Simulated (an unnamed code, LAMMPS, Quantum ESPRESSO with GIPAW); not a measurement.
# P4K10O15: predicting 17O and 39K parameters site by site

The model is a phosphate glass of 29 atoms, P4K10O15, relaxed by DFT.

```xyz
29
Lattice="7.8985 0.0000 0.0000 0.0000 7.8985 0.0000 0.0000 0.0000 7.8985" Properties=species:S:1:pos:R:3 pbc="T T T"
P     3.8624    2.6922    5.5099
P     4.2963    5.4674    7.1843
P     7.8256    1.7715    0.1401
P     0.2111    6.3811    3.4597
K     1.3518    4.4998    7.0309
K     5.7857   -0.2501    1.3402
K     2.0430    7.4132    1.0239
K     6.5979    4.3285    5.2168
K     1.7082    8.2483    5.7204
K     6.6402    4.6184    1.2084
K     3.1771    5.2933    3.7785
K     3.9224    2.6226    1.0688
K     6.1801    0.2475    5.5167
K     0.5962    2.5543    3.2159
O     6.7254    2.0895    1.2135
O     0.8727    5.4988    2.3385
O     3.9285    5.2728    0.7786
O     3.9890    1.4735    6.4130
O     2.4379    3.0291    5.0661
O     0.6954    5.8747    4.8430
O    -1.3519    6.2497    3.3569
O     7.5356    2.5611    6.7362
O     7.8164    0.2481   -0.1815
O     5.7268    5.9781    7.0374
O     3.2512    6.2524    6.4095
O     1.3347    2.1804    0.7062
O     4.8311    2.7304    4.3202
O     0.6442    7.8657    3.2926
O     4.3324    3.9301    6.5746
```

Atoms are numbered through the whole cell, in this order.

```
atom      surroundings   further  mean bond (Å)  bridge angle (°)
  K5              K[8]         -          2.879                 -
  K6              K[6]         -          2.816                 -
  K7              K[6]         -          2.752                 -
  K8              K[6]         -          2.594                 -
  K9              K[8]         -          2.853                 -
 K10              K[6]         -          2.754                 -
 K11              K[7]         -          2.929                 -
 K12              K[6]         -          2.852                 -
 K13              K[8]         -          2.956                 -
 K14              K[5]         -          2.736                 -
 O15  non-bridging P-O  near 4 K          1.570                 -
 O16  non-bridging P-O  near 5 K          1.573                 -
 O17  non-bridging P-O  near 6 K          1.550                 -
 O18  non-bridging P-O  near 3 K          1.522                 -
 O19  non-bridging P-O  near 4 K          1.530                 -
 O20  non-bridging P-O  near 5 K          1.551                 -
 O21  non-bridging P-O  near 4 K          1.572                 -
 O22  non-bridging P-O  near 5 K          1.550                 -
 O23  non-bridging P-O  near 4 K          1.557                 -
 O24  non-bridging P-O  near 4 K          1.526                 -
 O25  non-bridging P-O  near 4 K          1.519                 -
 O26  non-bridging P-O  near 5 K          1.571                 -
 O27  non-bridging P-O  near 4 K          1.535                 -
 O28  non-bridging P-O  near 5 K          1.555                 -
 O29    bridging P-O-P  near 4 K          1.677               154
```

**Question.** What NMR parameters does DFT with PBE give for these sites (GIPAW shieldings, PAW field gradients)?

σ_iso is given with the printed shape term taken off. C_Q is for 17O and 39K.

```
atom  σ_iso (ppm)  span (ppm)  C_Q (MHz)   η_Q
  K5       1163.4        61.1      -5.55  0.72
  K6       1155.9        88.8       6.08  0.57
  K7       1158.0        58.4       5.50  0.62
  K8       1110.1        54.3      -6.43  0.71
  K9       1143.1        49.9      -3.40  0.43
 K10       1121.8       100.8       5.36  0.33
 K11       1192.7        30.3       2.80  0.06
 K12       1196.9        57.0      -2.96  0.79
 K13       1182.1        51.4      -2.18  0.95
 K14       1176.0        58.9       5.14  0.99
 O15         97.5           -      -5.59  0.12
 O16         96.9           -      -5.24  0.03
 O17        119.3           -      -5.27  0.22
 O18        116.1           -      -5.38  0.19
 O19        113.0           -      -5.17  0.29
 O20         99.8           -      -5.06  0.10
 O21        106.9           -      -5.51  0.10
 O22        112.1           -      -5.05  0.26
 O23        101.5           -      -5.20  0.07
 O24        109.4           -      -5.00  0.15
 O25        116.8           -      -4.89  0.21
 O26        113.0           -      -5.38  0.14
 O27        119.3           -      -5.32  0.24
 O28        109.4           -      -5.01  0.23
 O29        111.9           -      -9.10  0.09
```

Non-bridging oxygens have smaller couplings than bridging ones (mean P_Q 5.2 against 9.1 MHz), as their bonds to the modifiers are more ionic. The 39K shift (read from the shieldings) falls as the mean bond lengthens (correlation -0.72 over 10 atoms). Over the 5 sites of class K[6], σ_iso rises with the mean bond length, by 2.9 ppm for each 0.01 Å (correlation +0.84; few points, so a rough guide). A cell this small, quenched at 100 K/ps, samples local units but gives no reliable shares of them. Strain and the lack of motion tend to raise the couplings of tetrahedral and modifier sites above measured ones. With so few bridging anions this composition lies at or beyond the edge of glass formation, so the cell is a disordered model more than a glass that can be cast. The cell's shape was held, which leaves principal stresses that differ by up to 3.5 GPa. In tests on four oxide crystals this set-up gave field gradients 4 to 9 % above those of a second PAW code at oxygen, and 6 % below at Al in corundum. The cell is left under a pressure of 3.4 GPa by the relaxation at fixed volume, which shifts bonds, angles and the values that follow them. The response used a single k-point, (¼, ¼, ¼). In tests on three oxide cells of about 25 atoms that left errors of 1 to 3.5 ppm on Si and Al, under 1 ppm on B, Li and H and 5 to 12 ppm on O (r.m.s., against a shifted 2×2×2 mesh); other nuclei were not tested. Spans missed by up to 10 ppm on Si and Al and by tens of ppm on O, so none are given for anions.

Simulated data, not a measurement (program: the unnamed code and Quantum ESPRESSO with GIPAW).

Wall times in the study that this comes from, which may hold more runs than are used here (K10P4O15, 29 atoms), on shared hosts:

| program | run | level | k-mesh | cutoff | hardware | wall time |
| --- | --- | --- | --- | --- | --- | --- |
| unnamed code | relaxation of atoms | PBE | 1×1×1 | 420 eV | 4 threads of AMD EPYC 7R43 (Zen 3) | 52 s |
| unnamed code | SCF and fields at the nuclei | PBE | 2×2×2 | 420 eV | 2 threads of Intel Xeon at 2.30GHz | 18 s |

Each time is that of one step. Some steps read the files of earlier runs, which need not all be listed here.

[Logs are printed without paths, hosts, clocks, repeated set-up lines and the standing remarks that a program may print on its own settings, such as how far it seeks lower states.]

[Hosts, paths, dates, database ids (printed as entryN), source tags and the programs' standing remarks are cut or masked in the printed files.]

[Where a shifted k mesh is named, it is that of the shielding runs; field gradients and relaxations by the unnamed code can have run on the unshifted mesh.]

[This study's Quantum ESPRESSO runs used a patched development version (8.0dev).]
